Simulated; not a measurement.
Consider MnCl2 (1T sheet).

The cell holds 3 atoms: 1 Mn and 2 Cl. Cell: a = 3.245 Å, b = 3.245 Å, c = 29.876 Å, α = 90.0°, β = 90.0°, γ = 120.0°. Vacuum lies along c.

```xyz
3
Lattice="0.0000 2.2943 2.2943 2.2943 -2.2943 0.0000 17.2491 17.2491 -17.2491" Properties=species:S:1:pos:R:3
Mn    5.4958    5.4958   -5.4958
Cl    7.7622    5.4679   -5.4679
Cl    5.5237    5.5237   -3.2294
```

The structure was relaxed with LDA. The structure was generated from a model, not taken from a measurement. The runs that relaxed it are not among those shown. The program's search for lower electronic states was switched off, so nothing shows that the state found is the lowest. PAW set soft_2, made with PBE.

A constrained-RPA run (non-magnetic LDA; Mn t2g, bands v3 to v1, 6×6×1 mesh, medium accuracy) builds 3 functions on bands 1.5 eV wide, with 5.0 electrons in the window. The bare on-site interaction is 17.4 eV and the bare J 0.61 eV.

Estimate U, U′ and J.

On the Mn t2g shell, U = 2.96 eV (17 % of the bare value), U′ = 2.10 eV, J = 0.41 eV.

The parent state is non-magnetic and the interaction static (zero frequency); U depends on the window and the orbitals, so it belongs to this model alone. A model of the t2g bands alone assumes low spin; where the ion is high-spin, as for many Cr, Mn, Fe and Co compounds, the eg bands are needed too.

Measured cost: 1.7 min on 4 threads of Arm Neoverse V1, shared host (SCF and constrained RPA, LDA, MnCl2, 3 atoms, k-mesh 12×12×1, cutoff 420 eV, screening k-mesh 6×6×1).

[Paths, hosts, dates, memory and timing lines, banners, echoed tables and standing remarks are left out of the program output.]

[Logs are printed without paths, hosts, clocks, repeated set-up lines and the standing remarks that a program may print on its own settings, such as how far it seeks lower states.]

[Runs of the session that timed out or met a known fault of the program may be left out.]

[Hosts, paths, dates, database ids (printed as entryN), source tags and the programs' standing remarks are cut or masked in the printed files.]
